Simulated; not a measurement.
# meta-phenylene with amine ends, between Au (111) faces with adatoms

Wanted: the relaxed junction, T(E), conductance and thermopower.

Main program and level: unnamed code; DFT PBE, plane waves, PAW; relaxation of a junction, electrodes held but for their tips, in the first sound run; inputs show where later runs differ.

### 1. Starting point

The cell holds 90 atoms: 74 Au, 2 N, 6 C and 8 H. Its edges and angles: a = 8.825 Å, b = 8.825 Å, c = 28.391 Å, α = 90.0°, β = 90.0°, γ = 60.0°. Electrodes: Au (111) 3x3 face with an adatom; the apex atoms were set 7.111 Å apart; the free molecule is Nc1cccc(N)c1. Regions: lower lead, 37 atoms (37 Au); bridge, 16 atoms (2 N, 6 C and 8 H); upper lead, 37 atoms (37 Au). The structure is stacked along c, and the current runs across the ab planes.

### 2. Relaxing the junction

The bridge and the electrodes' tips relax, while 72 atoms stay at the lead's spacing, so that the ends still repeat as a lead.

input.yaml reads:

```yaml
crystal:
  lattice:
    - [8.8246926292, 0.0, 0.0]
    - [4.4123463146, 7.6424079975, 0.0]
    - [0.0, 0.0, 28.3906231066]
  atoms:
    - { symbol: Au, position: [0.722222222, 0.722222222, 0.0] }
    - { symbol: Au, position: [0.722222222, 0.055555556, 0.0] }
    - { symbol: Au, position: [0.722222222, 0.388888889, 0.0] }
    - { symbol: Au, position: [0.055555556, 0.722222222, 0.0] }
    - { symbol: Au, position: [0.055555556, 0.055555556, 0.0] }
    - { symbol: Au, position: [0.055555556, 0.388888889, 0.0] }
    - { symbol: Au, position: [0.388888889, 0.722222222, 0.0] }
    - { symbol: Au, position: [0.388888889, 0.055555556, 0.0] }
    - { symbol: Au, position: [0.388888889, 0.388888889, 0.0] }
    - { symbol: Au, position: [0.833333333, 0.833333333, 0.084597549] }
    - { symbol: Au, position: [0.833333333, 0.166666667, 0.084597549] }
    - { symbol: Au, position: [0.833333333, 0.5, 0.084597549] }
    - { symbol: Au, position: [0.166666667, 0.833333333, 0.084597549] }
    - { symbol: Au, position: [0.166666667, 0.166666667, 0.084597549] }
    - { symbol: Au, position: [0.166666667, 0.5, 0.084597549] }
    - { symbol: Au, position: [0.5, 0.833333333, 0.084597549] }
    - { symbol: Au, position: [0.5, 0.166666667, 0.084597549] }
    - { symbol: Au, position: [0.5, 0.5, 0.084597549] }
    - { symbol: Au, position: [0.944444444, 0.944444444, 0.169195097] }
    - { symbol: Au, position: [0.944444444, 0.277777778, 0.169195097] }
    - { symbol: Au, position: [0.944444444, 0.611111111, 0.169195097] }
    - { symbol: Au, position: [0.277777778, 0.944444444, 0.169195097] }
    - { symbol: Au, position: [0.277777778, 0.277777778, 0.169195097] }
    - { symbol: Au, position: [0.277777778, 0.611111111, 0.169195097] }
    - { symbol: Au, position: [0.611111111, 0.944444444, 0.169195097] }
    - { symbol: Au, position: [0.611111111, 0.277777778, 0.169195097] }
    - { symbol: Au, position: [0.611111111, 0.611111111, 0.169195097] }
    - { symbol: Au, position: [0.055555556, 0.055555556, 0.253792646] }
    - { symbol: Au, position: [0.055555556, 0.388888889, 0.253792646] }
    - { symbol: Au, position: [0.055555556, 0.722222222, 0.253792646] }
    - { symbol: Au, position: [0.388888889, 0.055555556, 0.253792646] }
    - { symbol: Au, position: [0.388888889, 0.388888889, 0.253792646] }
    - { symbol: Au, position: [0.388888889, 0.722222222, 0.253792646] }
    - { symbol: Au, position: [0.722222222, 0.055555556, 0.253792646] }
    - { symbol: Au, position: [0.722222222, 0.388888889, 0.253792646] }
    - { symbol: Au, position: [0.722222222, 0.722222222, 0.253792646] }
    - { symbol: Au, position: [0.5, 0.5, 0.332468366] }
    - { symbol: "N", position: [0.378605671, 0.694115894, 0.389902746] }
    - { symbol: C, position: [0.343713059, 0.605083864, 0.425318339] }
    - { symbol: C, position: [0.189483607, 0.597614209, 0.424230332] }
    - { symbol: C, position: [0.159230772, 0.499999277, 0.457701287] }
    - { symbol: C, position: [0.287098879, 0.402384306, 0.491172186] }
    - { symbol: C, position: [0.44879773, 0.394915161, 0.490084126] }
    - { symbol: C, position: [0.473940286, 0.49999957, 0.457701203] }
    - { symbol: "N", position: [0.572722336, 0.305883806, 0.525499754] }
    - { symbol: H, position: [0.468439656, 0.728223915, 0.399421923] }
    - { symbol: H, position: [0.269221843, 0.796168135, 0.375947024] }
    - { symbol: H, position: [0.090301256, 0.670054282, 0.397756304] }
    - { symbol: H, position: [0.036124638, 0.499999004, 0.457701297] }
    - { symbol: H, position: [0.260356956, 0.32994406, 0.517646244] }
    - { symbol: H, position: [0.597014284, 0.499999631, 0.457701147] }
    - { symbol: H, position: [0.696664252, 0.271776054, 0.515980516] }
    - { symbol: H, position: [0.565391316, 0.203831248, 0.539455464] }
    - { symbol: Au, position: [0.5, 0.5, 0.582934085] }
    - { symbol: Au, position: [0.277777778, 0.277777778, 0.661609805] }
    - { symbol: Au, position: [0.277777778, 0.611111111, 0.661609805] }
    - { symbol: Au, position: [0.277777778, 0.944444444, 0.661609805] }
    - { symbol: Au, position: [0.611111111, 0.277777778, 0.661609805] }
    - { symbol: Au, position: [0.611111111, 0.611111111, 0.661609805] }
    - { symbol: Au, position: [0.611111111, 0.944444444, 0.661609805] }
    - { symbol: Au, position: [0.944444444, 0.277777778, 0.661609805] }
    - { symbol: Au, position: [0.944444444, 0.611111111, 0.661609805] }
    - { symbol: Au, position: [0.944444444, 0.944444444, 0.661609805] }
    - { symbol: Au, position: [0.388888889, 0.388888889, 0.746207354] }
    - { symbol: Au, position: [0.388888889, 0.722222222, 0.746207354] }
    - { symbol: Au, position: [0.388888889, 0.055555556, 0.746207354] }
    - { symbol: Au, position: [0.722222222, 0.388888889, 0.746207354] }
    - { symbol: Au, position: [0.722222222, 0.722222222, 0.746207354] }
    - { symbol: Au, position: [0.722222222, 0.055555556, 0.746207354] }
    - { symbol: Au, position: [0.055555556, 0.388888889, 0.746207354] }
    - { symbol: Au, position: [0.055555556, 0.722222222, 0.746207354] }
    - { symbol: Au, position: [0.055555556, 0.055555556, 0.746207354] }
    - { symbol: Au, position: [0.5, 0.5, 0.830804903] }
    - { symbol: Au, position: [0.5, 0.833333333, 0.830804903] }
    - { symbol: Au, position: [0.5, 0.166666667, 0.830804903] }
    - { symbol: Au, position: [0.833333333, 0.5, 0.830804903] }
    - { symbol: Au, position: [0.833333333, 0.833333333, 0.830804903] }
    - { symbol: Au, position: [0.833333333, 0.166666667, 0.830804903] }
    - { symbol: Au, position: [0.166666667, 0.5, 0.830804903] }
    - { symbol: Au, position: [0.166666667, 0.833333333, 0.830804903] }
    - { symbol: Au, position: [0.166666667, 0.166666667, 0.830804903] }
    - { symbol: Au, position: [0.611111111, 0.611111111, 0.915402451] }
    - { symbol: Au, position: [0.611111111, 0.944444444, 0.915402451] }
    - { symbol: Au, position: [0.611111111, 0.277777778, 0.915402451] }
    - { symbol: Au, position: [0.944444444, 0.611111111, 0.915402451] }
    - { symbol: Au, position: [0.944444444, 0.944444444, 0.915402451] }
    - { symbol: Au, position: [0.944444444, 0.277777778, 0.915402451] }
    - { symbol: Au, position: [0.277777778, 0.611111111, 0.915402451] }
    - { symbol: Au, position: [0.277777778, 0.944444444, 0.915402451] }
    - { symbol: Au, position: [0.277777778, 0.277777778, 0.915402451] }
kpoints:
  mp_grid: { grid: [2, 2, 1] }
scf:
  occupations: { method: fermi_dirac, width: 0.1 }
hamiltonian:
  xc: pbe
relax:
  constraints:
    - { sites: [0, 1, 2, 3, 4, 5, 6, 7, 8, 9, 10, 11, 12, 13, 14, 15, 16, 17, 18, 19, 20, 21, 22, 23, 24, 25, 26, 27, 28, 29, 30, 31, 32, 33, 34, 35, 54, 55, 56, 57, 58, 59, 60, 61, 62, 63, 64, 65, 66, 67, 68, 69, 70, 71, 72, 73, 74, 75, 76, 77, 78, 79, 80, 81, 82, 83, 84, 85, 86, 87, 88, 89] }
  f_tol: 0.05
  max_steps: 35
```

Launch:

```
$ dft run input.yaml --threads 16 --pin off --max-ram 61440MiB --backend cuda --events-out ev --progress --plain --runs-dir out --max-vram 78GiB
```

Numbers of over 12 decimals in the logs are rounded to 6 here.

Log:

```text
Warning: the atoms were moved onto the symmetric positions of the space group found under crystal.symmetry.tolerance 1.0e-5 (fractional; no operation is sought that the atoms, as they stand in a round, miss by more than twice it, and no atom is moved by as much as it), and the run uses the moved positions. Before a round's move an operation carried an atom to 1.45e-5 Å from where it should land, the largest such dist [...]
[...]
SCF 1 converged in 7 iterations: F = -975443.099313 eV  dr2 = 3.25e-5
[...]
SCF 2 converged in 5 iterations: F = -975443.269330 eV  dr2 = 7.23e-5
[...]
SCF 3 converged in 6 iterations: F = -975443.351583 eV  dr2 = 3.64e-6
[...]
SCF 4 converged in 7 iterations: F = -975443.396586 eV  dr2 = 2.10e-6
[...]
SCF 5 converged in 7 iterations: F = -975443.427734 eV  dr2 = 3.08e-6
[...]
SCF 6 converged in 6 iterations: F = -975443.447057 eV  dr2 = 1.55e-5
[...]
SCF 7 converged in 6 iterations: F = -975443.458221 eV  dr2 = 6.03e-6
[...]
SCF 8 converged in 6 iterations: F = -975443.463361 eV  dr2 = 3.67e-6
[...]
SCF 9 converged in 6 iterations: F = -975443.465102 eV  dr2 = 5.46e-7
[...]
SCF 10 converged in 5 iterations: F = -975443.465331 eV  dr2 = 9.74e-8
[...]
SCF converged after 5 iterations
[...]
- { symbol: Au, position: [0.388889, 0.388889, 0.253793] }
    - { symbol: Au, position: [0.388888889, 0.722222222, 0.253793] }
    - { symbol: Au, position: [0.722222, 0.055556, 0.253793] }
    - { symbol: Au, position: [0.722222, 0.388889, 0.253793] }
    - { symbol: Au, position: [0.722222, 0.722222222, 0.253793] }
    - { symbol: Au, position: [0.512563, 0.499424, 0.329170] }
    - { symbol: N, position: [0.312110, 0.670450, 0.385600] }
    - { symbol: C, position: [0.270266, 0.586329, 0.422130] }
    - { symbol: C, position: [0.112226, 0.585331, 0.421586] }
    - { symbol: C, position: [0.077346, 0.500000, 0.457701] }
    - { symbol: C, position: [0.197557, 0.414669, 0.493816] }
    - { symbol: C, position: [0.356595, 0.413671, 0.493272] }
    - { symbol: C, position: [0.392669, 0.500000, 0.457701] }
    - { symbol: N, position: [0.482560, 0.329550, 0.529802] }
    - { symbol: H, position: [0.360658, 0.745777, 0.398404] }
    - { symbol: H, position: [0.207147, 0.746950, 0.364499] }
    - { symbol: H, position: [0.018015, 0.650652, 0.393292] }
    - { symbol: H, position: [-0.046155, 0.500000, 0.457701] }
    - { symbol: H, position: [0.168667, 0.349348, 0.522110] }
    - { symbol: H, position: [0.516402, 0.500000, 0.457701] }
    - { symbol: H, position: [0.606436, 0.254223, 0.516999] }
    - { symbol: H, position: [0.454097, 0.253050, 0.550904] }
    - { symbol: Au, position: [0.511987, 0.500576, 0.586232] }
    - { symbol: Au, position: [0.277778, 0.277777778, 0.661610] }
    - { symbol: Au, position: [0.277778, 0.611111111, 0.661610] }
    - { symbol: Au, position: [0.277778, 0.944444, 0.661610] }
    - { symbol: Au, position: [0.611111111, 0.277777778, 0.661610] }
    - { symbol: Au, position: [0.611111, 0.611111111, 0.661610] }
    - { symbol: Au, position: [0.6111111115, 0.944444, 0.661610] }
    - { symbol: Au, position: [0.944444, 0.277777778, 0.661610] }
    - { symbol: Au, position: [0.9444444445, 0.611111111, 0.661610] }
    - { symbol: Au, position: [0.944444, 0.944444, 0.661610] }
    - { symbol: Au, position: [0.388889, 0.388889, 0.746207] }
    - { symbol: Au, position: [0.388888889, 0.722222222, 0.746207] }
    - { symbol: Au, position: [0.388889, 0.055556, 0.746207] }
    - { symbol: Au, position: [0.722222, 0.388889, 0.746207] }
    - { symbol: Au, position: [0.722222, 0.722222222, 0.746207] }
    - { symbol: Au, position: [0.722222, 0.055556, 0.746207] }
    - { symbol: Au, position: [0.055556, 0.388889, 0.746207] }
    - { symbol: Au, position: [0.055556, 0.722222222, 0.746207] }
    - { symbol: Au, position: [0.055556, 0.055556, 0.746207] }
    - { symbol: Au, position: [0.5, 0.500000, 0.830805] }
    - { symbol: Au, position: [0.5, 0.833333, 0.830805] }
    - { symbol: Au, position: [0.500000, 0.166667, 0.830805] }
    - { symbol: Au, position: [0.833333, 0.500000, 0.830805] }
    - { symbol: Au, position: [0.833333, 0.833333, 0.830805] }
    - { symbol: Au, position: [0.833333, 0.166667, 0.830805] }
    - { symbol: Au, position: [0.166667, 0.500000, 0.830805] }
    - { symbol: Au, position: [0.166666667, 0.833333, 0.830805] }
    - { symbol: Au, position: [0.166667, 0.166667, 0.830805] }
    - { symbol: Au, position: [0.611111, 0.611111111, 0.915402] }
    - { symbol: Au, position: [0.6111111115, 0.944444, 0.915402] }
    - { symbol: Au, position: [0.611111111, 0.277777778, 0.915402] }
    - { symbol: Au, position: [0.9444444445, 0.611111111, 0.915402] }
    - { symbol: Au, position: [0.944444, 0.944444, 0.915402] }
    - { symbol: Au, position: [0.944444, 0.277777778, 0.915402] }
    - { symbol: Au, position: [0.277778, 0.611111111, 0.915402] }
    - { symbol: Au, position: [0.277778, 0.944444, 0.915402] }
    - { symbol: Au, position: [0.277778, 0.277777778, 0.915402] }
```

Run time: 16 s. Hardware: 1 × NVIDIA GB200 with 16 threads of Arm Neoverse V2, shared host; peak memory 1.8 GiB; 42 s of CPU time.

Relaxation path:

| step | energy less that of the first step (eV) | largest force component (eV/Å) |
| --- | --- | --- |
| 1 | 0.0000 | 1.2243 |
| 2 | -0.1700 | 0.7328 |
| 3 | -0.2523 | 0.2144 |
| 4 | -0.2973 | 0.2045 |
| 5 | -0.3284 | 0.2328 |
| 6 | -0.3477 | 0.2697 |
| 7 | -0.3589 | 0.2258 |
| 8 | -0.3640 | 0.1440 |
| 9 | -0.3658 | 0.0532 |
| 10 | -0.3660 | 0.0070 |

The atoms that moved most (Å):

| atom | dx | dy | dz | length |
| --- | --- | --- | --- | --- |
| H53 | -0.765 | 0.376 | 0.325 | 0.912 |
| H47 | -0.765 | -0.376 | -0.325 | 0.912 |
| H52 | -0.874 | -0.134 | 0.029 | 0.884 |
| H46 | -0.874 | 0.134 | -0.029 | 0.884 |
| C43 | -0.731 | 0.143 | 0.091 | 0.750 |
| C39 | -0.731 | -0.143 | -0.091 | 0.750 |
| H50 | -0.724 | 0.148 | 0.127 | 0.749 |
| H48 | -0.724 | -0.148 | -0.127 | 0.749 |

This step gave:

| Property | Result |
| --- | --- |
| energy at zero smearing | -975442.8640 eV |

The largest force component on a free atom ends at 0.007 eV/Å, under the limit of 0.05. The apex atoms end 7.30 Å apart, and their nearest bridge atoms lie at 2.30 Å (Au–N) and 2.30 Å (Au–N).

[end of part 1 of 3]

[Logs are printed without paths, hosts, clocks, repeated set-up lines and the standing remarks that a program may print on its own settings, such as how far it seeks lower states.]

[Hosts, paths, dates, database ids (printed as entryN), source tags and the programs' standing remarks are cut or masked in the printed files.]
